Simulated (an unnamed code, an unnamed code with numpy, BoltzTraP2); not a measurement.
## Ba2SeO (invented, alpha-NaFeO2 type): |S| of electrons against n = N_ionised, fitted and tested on a withheld row

System: Ba2SeO (invented, alpha-NaFeO2 type), 1 O, 1 Se and 2 Ba in the cell, space group R-3m. Cell as run: a = 7.572, b = 7.572, c = 7.572 Å, angles 32.8, 32.8, 32.8°, 4 atoms. From the study “Ba2SeO (invented, alpha-NaFeO2 type): polar coupling, polarons and model mobilities”.

Method: DFT PBE, scalar-relativistic, plane waves, PAW (unnamed code). Settings shared by all rows: cutoff 420 eV. The relaxation-time mobilities include in-scattering, computed again from the inputs after a first pass without it. The continuum model cannot tell whether a carrier traps itself on a few atoms, as holes do in many halides and oxides. Two models stand side by side: the polaron model dresses the carrier and counts polar modes alone, while the relaxation-time model keeps the bare mass and adds acoustic and impurity scattering, so their mobilities need not agree. Hellwarth's formula also reads low where kT is well under the phonon energy, by about 3kT/2ħω. These are closed-form models on parabolic, isotropic bands, good for trends.

Parabolic valleys; elastic rates added, polar scattering with in-scattering (Rode's ladder).

The table, with one value held back:

```tsv
n = N_ionised (cm⁻³)	|S| of electrons (μV/K)
1.000e15	1080
1.000e16	882
1.000e17	684
1.000e18	486
1.000e19	?
1.000e20	136
```

Choose a law, fit it, and give the withheld |S| of electrons (n = N_ionised = 1.000e19 cm⁻³).

**Law.** For a non-degenerate semiconductor the Seebeck coefficient moves by (k/e) ln 10 = 198 μV/K for each decade of carriers, a straight line in log10 n. Only rows with |S| over 200 μV/K (a picked bound, near the onset of degeneracy) and past any maximum of |S| are used. In symbols, S = c0 + c1 log10 n, with |S| of electrons in μV/K.

**Fit.** Least squares on 4 rows: the means are 16.5 for log10 n and 783 for the value; the sums about the means are Sxx = 5 and Sxy = -990. So c1 = Sxy/Sxx = -198 and c0 = 783 − c1 × 16.5 = 4050.

```tsv
n = N_ionised (cm⁻³)	log10 n	computed	fit	computed − fit
1.000e15	15	1080	1080.0	0.0
1.000e16	16	882	882.0	0.0
1.000e17	17	684	684.0	0.0
1.000e18	18	486	486.0	0.0
```

The slope is -198 μV/K a decade, 100 % of the non-degenerate 198.

**Prediction.** At n = N_ionised = 1.000e19 cm⁻³, log10 n = 19, so the law predicts 288.0 μV/K. The computed value is 295 μV/K, 7.0 above the prediction (2.4 % of it). The row lies beyond the fitted rows, so this is an extrapolation.

Measured cost of this study's runs, whether or not they are used above (Ba2SeO, 4 atoms), all on 2 threads of Intel Xeon 6975P-C (Granite Rapids), shared host:

| program | run | level | k-mesh | cutoff | dense mesh | runs | wall time |
| --- | --- | --- | --- | --- | --- | --- | --- |
| unnamed code | SCF | PBE | 6×6×6 | 420 eV | – | 2 | 2.5 to 5.1 s each |
| unnamed code | cell relaxation | PBE | 6×6×6 | 420 eV | – | 1 | 8.4 s |
| unnamed code | cell relaxation | PBE | 9×9×9 | 420 eV | – | 2 | 18 to 20 s each |
| unnamed code | SCF, dense-mesh levels and bands, from a saved state | PBE | 9×9×9 | 420 eV | 18×18×18 | 1 | 22 s |
| unnamed code | SCF and states at listed k-points, from a saved state | PBE | 9×9×9 | 420 eV | – | 1 | 8.8 s |
| BoltzTraP2 | BoltzTraP2 interpolation and integration | PBE | – | – | 18×18×18 | 1 | 5.2 s |
| unnamed code | relaxation of atoms and states at listed k-points | PBE | 6×6×6 | 420 eV | – | 6 | 6.1 to 15 s each |
| unnamed code | DFPT phonons | PBE | 9×9×9 | 420 eV | – | 1 | 5.5 min |
| unnamed code | SCF | PBE, spin-orbit | 9×9×9 | 420 eV | – | 1 | 37 s |
| unnamed code | SCF, dense-mesh levels and bands, from a saved state | PBE, spin-orbit | 9×9×9 | 420 eV | 18×18×18 | 1 | 4.6 min |
| unnamed code | SCF and states at listed k-points, from a saved state | PBE, spin-orbit | 9×9×9 | 420 eV | – | 1 | 96 s |
| BoltzTraP2 | BoltzTraP2 interpolation and integration | PBE, spin-orbit | – | – | 18×18×18 | 1 | 6.3 s |

[Launcher and loader lines and one remark on files are left out of these logs.]

[Logs are printed without paths, hosts, clocks, repeated set-up lines and the standing remarks that a program may print on its own settings, such as how far it seeks lower states.]

[Hosts, paths, dates, database ids (printed as entryN), source tags and the programs' standing remarks are cut or masked in the printed files.]
